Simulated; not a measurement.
## What Y (model cell, started as body-centred cubic) distorts into

Wanted: the energy along a soft mode of Y (model cell, started as body-centred cubic) and the structure at the end.

Program: an electronic-structure code. Level of theory: DFT PBE, scalar-relativistic, plane waves, PAW; PAW set soft_1. Results are calculated unless marked as measured.

This is a report of a sequence of runs, with most program output left out.

This is not the structure that Y takes at ambient pressure and room temperature (hexagonal, No. 194); it is a model or a phase of other conditions.

## 1. Starting point

The structure is cubic, space group Im-3m (No. 229). Conventional cell: a = 4.040 Å, b = 4.040 Å, c = 4.040 Å, α = 90.00°, β = 90.00°, γ = 90.00°. Nearest to Y lie 8 Y at 3.50 Å.

## 2. Response at finite wavevector

The cell comes from relaxations at this level that are not shown. Stability and thermal properties need the whole zone. Linear response on a 4×4×4 q mesh gives force constants as far as a supercell of that size would.

input.yaml reads:

```yaml
crystal:
  lattice:
    - [-2.0199948569, 2.0199948569, 2.0199948569]
    - [2.0199948569, -2.0199948569, 2.0199948569]
    - [2.0199948569, 2.0199948569, -2.0199948569]
  atoms:
    - { symbol: "Y", position: [0.0, 0.0, 0.0] }
kpoints:
  mp_grid: { grid: [16, 16, 16] }
hamiltonian:
  xc: pbe
  pseudopotentials: { kind: paw, paw: { folder: soft_1 } }
scf:
  occupations: { method: methfessel_paxton, width: 0.2 }
output:
  eigenvalues: true
phonons:
  method: dfpt
  qmesh: [4, 4, 4]
  temperatures: { t_max: 1000, t_step: 50 }
  qpath:
    path:
      - [[0.0, 0.0, 0.0], [0.5, -0.5, 0.5], [0.0, 0.0, 0.5], [0.0, 0.0, 0.0], [0.25, 0.25, 0.25], [0.5, -0.5, 0.5]]
      - [[0.25, 0.25, 0.25], [0.0, 0.0, 0.5]]
    npoints: 10
```

The run is started by

```console
> dft run input.yaml --threads 8 --pin off --max-ram 16384MiB --backend cpu --events-out ev --progress --plain --runs-dir out
```

It took 64 s on 8 threads of Arm Neoverse V1, shared host; peak memory 2.8 GiB; 7.9 min of CPU time.

This step gave:

| Property | Result |
| --- | --- |
| volume per atom | 32.97 Å³ |
| gap on the k-mesh | 0 eV |
| sum-rule residual before enforcement | 1.68e-5 eV/Å² |
| lowest frequency on the path | -68.10 cm⁻¹ |
| highest frequency on the path or at a solved wavevector | 137.8 cm⁻¹ |
| lowest mode on the q mesh (acoustic modes at Γ apart) | -68.1 cm⁻¹ |

Frequencies (cm⁻¹) solved at each irreducible wavevector; negative means imaginary. Frequencies by wavevector, by row:

```
q in reciprocal lattice units  star  mode 1  mode 2  mode 3
                        0 0 0     1       0       0       0
                     0 0 0.25    12   -42.9    56.9    88.4
                     0 0 -0.5     6   -68.1    84.2   120.5
                  0 0.25 0.25    24   -57.1    89.2   119.7
               0.25 0.25 0.25     2    94.9    94.9    94.9
              0.25 0.25 -0.25     6    46.5    76.8    76.8
               0.25 -0.5 -0.5    12    62.2   106.7     133
               -0.5 -0.5 -0.5     1   137.6   137.6   137.6
```

Interpolated from a 4×4×4 q mesh. Phonon branches along the path, in cm⁻¹:

```
    point  branch 1  branch 2  branch 3
        Γ         0         0         0
  halfway        46        77        77
        H       138       138       138
  halfway        62       107       133
        N       -68        84       120
  halfway       -43        57        88
        Γ         0         0         0
  halfway        20        20       112
        P        95        95        95
  halfway       -36       122       122
        H       138       138       138
jump to P        95        95        95
  halfway       -41        96       118
        N       -68        84       120
```

Symmetry leaves 8 wavevectors to solve. The lowest mode among them, the acoustic zeros apart, lies at q = (0, 0, -0.5) and is imaginary, 68.1i cm⁻¹, so the energy falls along it.

## 3. The mode frozen in, largest atomic shift 0 Å

The mode followed lies at q = (0, 0, -0.5) with frequency 68.1i cm⁻¹, the softest among the wavevectors solved. At small amplitude the distorted cell has space group no. 63 by a symmetry search on the positions. The undistorted cell that holds it gives the zero of energy on the same k mesh.

System of this step: Y (model cell, started as body-centred cubic). Symmetry: Im-3m, No. 229, cubic system. Conventional cell: a = 4.040 Å, b = 4.040 Å, c = 4.040 Å, α = 90.00°, β = 90.00°, γ = 90.00°. Nearest to Y lie 8 Y at 3.50 Å.

input.yaml, the sections that differ from step 2:

```yaml
crystal:
  lattice:
    - [-2.0199948569, 2.0199948569, 2.0199948569]
    - [2.0199948569, -2.0199948569, 2.0199948569]
    - [4.0399897138, 4.0399897138, 0.0]
  atoms:
    - { symbol: "Y", position: [0.0, 0.0, 0.0] }
    - { symbol: "Y", position: [0.5, 0.5, 0.5] }
kpoints:
  mp_grid: { grid: [12, 12, 8] }
output:
  forces: true
  stress: true
  eigenvalues: true
# hamiltonian, scf: as in step 2
# phonons: removed
```

The job ended after 1.4 s (8 threads; peak memory 0.49 GiB).

Numbers from this step:

```
pressure                         : -0.001229 GPa
energy from the undistorted cell : 0 meV/atom
```

The run ends at a pressure of 0.00 GPa.

## 4. The mode frozen in, largest atomic shift 0.32 Å

The atoms are moved along the unstable eigenvector, the largest shift by 0.32 Å, with the cell fixed.

input.yaml: that of step 3 with these lines changed.

```diff
@@ -6,4 +6,4 @@
   atoms:
-    - { symbol: "Y", position: [0.0, 0.0, 0.0] }
-    - { symbol: "Y", position: [0.5, 0.5, 0.5] }
+    - { symbol: "Y", position: [-0.0560086005, 0.0560086005, 0.0] }
+    - { symbol: "Y", position: [0.5560086005, 0.4439913995, 0.5] }
 kpoints:
```

Wall time 1.5 s (8 threads); peak memory 0.49 GiB.

Numbers from this step:

```yaml
pressure: -0.02268 GPa
energy_from_the_undistorted_cell: -39.95 meV/atom
```

The energy, extrapolated to zero smearing, is -39.95 meV/atom against the undistorted cell.

The run ends at a pressure of -0.02 GPa, with forces up to 0.014 eV/Å.

## 5. Energy along the mode, all amplitudes (two of the runs are shown above)

An imaginary frequency means negative curvature, so the energy should fall and then rise again as anharmonic terms take over.

Numbers from this step:

| Property | Result |
| --- | --- |
| depth at the lowest point sampled | 39.95 meV/atom |
| largest atomic shift at that point | 0.32 Å |

The energy from the parent by largest atomic shift:

```
largest atomic shift (Å)  energy from the parent (meV/atom)
                   0.000                                  0
                   0.040                              -1.14
                   0.080                              -4.78
                   0.140                              -14.7
                   0.220                              -30.2
                   0.320                              -39.9
                   0.450                              -25.6
                   0.600                               35.8
```

Displacement at unit largest shift by atom:

```
atom   x (Å)   y (Å)  z (Å)   size
  Y1   0.707  -0.707  0.000  1.000
  Y2  -0.707   0.707  0.000  1.000
```

The lowest of the steps tried is at 0.32 Å, 39.9 meV/atom below the parent; the bottom of the well need not coincide with a step.

## 6. Relaxation from the frozen mode

Starting from the lowest point found, all atoms and the cell are let go, so that strain and other modes of the same symmetry can join in.

input.yaml: that of step 4 with these lines changed.

```diff
@@ -19 +19,10 @@
   eigenvalues: true
+  write_density: true
+  write_potential: true
+  elf: true
+  volumetric_format: npy
+relax:
+  adjacent_minimum: "off"
+  f_tol: 0.002
+  max_steps: 120
+  cell: { stress_tol: 0.03 }
```

It took 12 s on 8 threads; peak memory 0.55 GiB.

Relaxation path:

```
step  energy less that of the first step (eV)  largest force component (eV/Å)  pressure (GPa)  volume (Å³)
   1                                   0.0000                          0.0099           -0.02        65.94
   2                                  -0.1013                          0.0769           -0.22        66.03
   3                                  -0.1507                          0.1204            0.63        64.75
   4                                  -0.1611                          0.0491            0.06        65.63
   5                                  -0.1671                          0.0023           -0.01        65.73
   6                                  -0.1671                          0.0001            0.00        65.71
  7*                                  -0.1671                          0.0001            0.00        65.71
```

Relaxation steps marked * repeat the geometry before them on a plane-wave basis chosen anew for their cell, so energy and pressure can jump there.

Forces are held to the 8 operations that the run works with; a distortion that breaks them can't arise in this run.

```
     cell as run  before   after  change
           a (Å)   3.499   3.656  +4.5 %
           b (Å)   3.499   3.656  +4.5 %
           c (Å)   5.713   5.675  -0.7 %
           γ (°)  109.47  119.99  +9.6 %
volume (Å³/atom)   32.97   32.85  -0.4 %
```

The atoms that moved most (Å, as changes of fractional coordinates times the final cell):

```
atom      dx      dy     dz  length
  Y1   0.122  -0.122  0.000   0.173
  Y2  -0.122   0.122  0.000   0.173
```

Final coordinates:

```xyz
2
Lattice="-2.2390 2.2390 1.8285 2.2390 -2.2390 1.8285 4.0125 4.0125 0.0000" Properties=species:S:1:pos:R:3 pbc="T T T"
Y     0.3730   -0.3730    0.0000
Y     1.6332    2.3793    1.8285
```

Numbers from this step:

```yaml
pressure: 8.53e-4 GPa
volume_per_atom: 32.85 Å³
```

ELF in the ac plane at fractional y = 0.083, with atoms of Y within 0.2 Å of it. It is the smooth field of the valence electrons, not physical close to the nuclei.

Ten even steps from '_' (0.12) to '@' (0.85), each cell a mean:
```
@@@@##..__....____++@@@@####
@@@@++____::::..__::##@@@@@@
%%++..__..--==::____--##@@@@
::..____::==++--..____::--==
______::--====--::..________
::::::::::::::::::::::::::::
++==::..________..::--++++**
**==..____________..--++####
**--______......____::++##%%
**--____..::--::____..++##%%
**::____..----::____..++##%%
**--______..::..____::++##%%
**==..______________::++####
++==::____________..--++****
----::::........::::::------
____..::--------::....______
..____..::==++--..____..::::
**--____..====::____::++##%%
@@%%==____::--..__::**@@@@@@
@@@@##..__..::____==@@@@%%%%
%%@@%%::__....____++@@@@**++
```
Columns run along a (3.7 Å), rows up along c (5.7 Å). Atoms in or near the plane, at fractional coordinates: Y at (0.92, 0.00).

Electrostatic potential energy in the ac plane at fractional y = 0.083, with atoms of Y within 0.2 Å of it. With pseudopotentials it is smooth inside the atoms' cores, unlike the true potential.

Values in eV, 21 rows by 14 columns, each cell a mean:
```
-44 -36 -16   1   7   9  10   8   4  -8 -28 -43 -45 -45
-38 -26  -8   4   8  10  10   9   5  -3 -18 -35 -42 -43
-20  -9   0   6   9  11  11  10   8   3  -4 -17 -25 -26
 -1   3   6   9  10  11  11  11   9   7   4   0  -3  -4
  6   7   9  10  11  11  11  11  10   9   8   6   5   5
 10  10  10  10  10  10  10  10  10  10  10  10   9   9
 11  11  10   9   9   8   8   8   9  10  10  11  11  11
 11  11   9   8   6   5   5   6   7   9  10  11  11  11
 11  10   8   6   3   1   1   2   5   7   9  11  11  12
 11  10   8   5   2  -2  -3  -1   3   6   9  11  11  12
 11  10   8   4   1  -2  -3  -1   3   6   9  11  11  12
 11  10   8   6   3   1   0   1   4   7   9  11  11  12
 11  10   9   7   5   4   4   4   6   8  10  11  12  12
 11  11  10   9   8   7   7   8   9  10  10  11  11  11
 10  10  10  10  10  10  10  10  10  10  10  10  10  10
  7   8   9  10  11  11  11  11  10  10   9   8   7   7
  1   4   7   9  10  11  11  11  10   8   5   2   0  -1
-13  -5   3   7  10  11  11  10   8   5  -1 -10 -17 -19
-34 -21  -6   4   8  10  10   9   6  -1 -14 -31 -38 -40
-44 -34 -15   2   7   9  10   8   4  -7 -26 -42 -45 -45
-45 -39 -19   0   6   9  10   8   3 -10 -31 -45 -45 -45
```
Columns run along a (3.7 Å; values clipped at the 3rd and 97th percentile), rows up along c (5.7 Å). Atoms in or near the plane, at fractional coordinates: Y at (0.92, 0.00).

Valence density in the ac plane at fractional y = 0.083, with atoms of Y within 0.2 Å of it. It is the smooth field of the valence electrons, not physical close to the nuclei.

Ten even steps from '0' (0.1 e/Å³) to '9' (3.4 e/Å³), each cell a mean:
```
96200000014899
74100000002688
31000000001244
00000000000011
00000000000000
00000000000000
00000000000000
00000000000000
00000000000000
00000000000000
00000000000000
00000000000000
00000000000000
00000000000000
00000000000000
00000000000000
00000000000000
21000000000123
63100000002577
96200000014899
97300000015998
```
Columns run along a (3.7 Å), rows up along c (5.7 Å). Atoms in or near the plane, at fractional coordinates: Y at (0.92, 0.00).

The distorted start has space group Cmcm; the relaxation ends in P6_3/mmc.

## 7. The new phase in its own primitive cell

The relaxed structure is symmetrised, reduced to its primitive cell and relaxed tightly, as its phonons need.

input.yaml, the sections that differ from step 6:

```yaml
crystal:
  lattice:
    - [3.6564221298, 0.0, 0.0]
    - [-1.8282110649, 3.1665544514, 0.0]
    - [0.0, 0.0, 5.6745118258]
  atoms:
    - { symbol: "Y", position: [0.6666666667, 0.3333333333, 0.75] }
    - { symbol: "Y", position: [0.3333333333, 0.6666666667, 0.25] }
kpoints:
  mp_grid: { grid: [15, 15, 8] }
output:
  forces: true
  stress: true
  eigenvalues: true
relax:
  adjacent_minimum: "off"
  f_tol: 0.001
  max_steps: 60
  cell: { stress_tol: 0.01 }
# hamiltonian, scf: as in step 6
```

Wall time 3.2 s (8 threads); peak memory 0.48 GiB.

Little changed from the start: no atom moved by 0.005 Å and no cell edge by 0.1 %.

Numbers from this step:

```
pressure : 1.05e-4 GPa
```

The forces vanish by symmetry and the pressure is 0.000 GPa, within the tolerances set. The cell now holds 32.85 Å³/atom.

## 8. Modes of the new phase, k-mesh 15×15×8

A relaxed structure may still be a saddle point, so its zone-centre modes are computed. No field response is asked, since the mesh shows no gap.

input.yaml, the sections that differ from step 7:

```yaml
crystal:
  lattice:
    - [3.6565735985, 0.0, 0.0]
    - [-1.8282867993, 3.1666856271, 0.0]
    - [0.0, 0.0, 5.6736234493]
  atoms:
    - { symbol: "Y", position: [0.6666666667, 0.3333333333, 0.75] }
    - { symbol: "Y", position: [0.3333333333, 0.6666666667, 0.25] }
output:
  eigenvalues: true
phonons:
  method: dfpt
# kpoints, hamiltonian, scf: as in step 7
# relax: removed
```

Elapsed: 14 s, on 8 threads; peak memory 1.1 GiB.

Numbers from this step:

```
sum-rule residual before enforcement                    : 1.46e-5 eV/Å²
point group                                             : 6/mmm
highest optical mode at the zone centre (no LO-TO term) : 150.6 cm⁻¹
lowest optical zone-centre mode                         : 88.28 cm⁻¹
```

Patterns of degenerate modes are one choice out of their space. Modes at Γ:

```
mode  frequency (cm⁻¹)  symmetry
   1               0.0  acoustic
   2               0.0  acoustic
   3               0.0  acoustic
   4              88.3       E2g
   5              88.3       E2g
   6             150.6       B1g
```

Displacements in mode 4 (88.3 cm⁻¹), the largest set to 1:
```
Y1   0.00  1.00  0.00
Y2   0.00 -1.00  0.00
```

Displacements in mode 6 (150.6 cm⁻¹), the largest set to 1:
```
Y1   0.00  0.00 -1.00
Y2   0.00  0.00  1.00
```

Before it was imposed, the acoustic sum rule was missed by 1.5e-5 eV/Å². Small misses are needed for a sound result but don't prove that mesh and cutoff are converged. The lowest optical mode is real, 88.3 cm⁻¹.

## 9. Summary of results

```yaml
unstable_mode_of_the_parent: q = (0, 0, -0.5), 68i cm⁻¹
depth_at_the_lowest_point_sampled: 39.9 meV/atom
largest_atomic_shift_at_that_point: 0.32 Å
space_group_reached_within_0p01_a: P6_3/mmc
energy_gained_over_the_parent_first_relaxation_on_the_mesh_of_the_frozen_mode: 124 meV/atom
volume_per_atom_phase_reached: 32.8 Å³
lowest_optical_zone_centre_mode_phase_reached: 88.3 cm⁻¹
highest_optical_mode_at_the_zone_centre_no_lo_to_term_phase_reached: 151 cm⁻¹
```

What this shows: Along this mode the structure falls into P6_3/mmc, 124 meV/atom below the parent. At the parent's cell the well is 39.95 meV/atom deep on the steps tried, with its lowest point at a shift of 0.32 Å. Relaxing atoms and cell changes the gain by +83.92 meV/atom against the lowest step (energies at zero smearing). Most of the total comes from this relaxation. The new phase has no imaginary mode at the zone centre of its cell; other wavevectors were not checked. Of the 2 patterns followed to their end from this parent, this one reaches the lowest energy. Each path keeps the symmetry of its pattern, so a lower phase may lie along a pattern not tried. With no gap, or one that is small against the smearing, the frequencies hang on the k mesh and the smearing, most of all near Kohn anomalies. The starting cell was built on a prototype and not taken from a measurement, so the phase need not exist.

[Logs are printed without paths, hosts, clocks, repeated set-up lines and the standing remarks that a program may print on its own settings, such as how far it seeks lower states.]

[Hosts, paths, dates, database ids (printed as entryN), source tags and the programs' standing remarks are cut or masked in the printed files.]
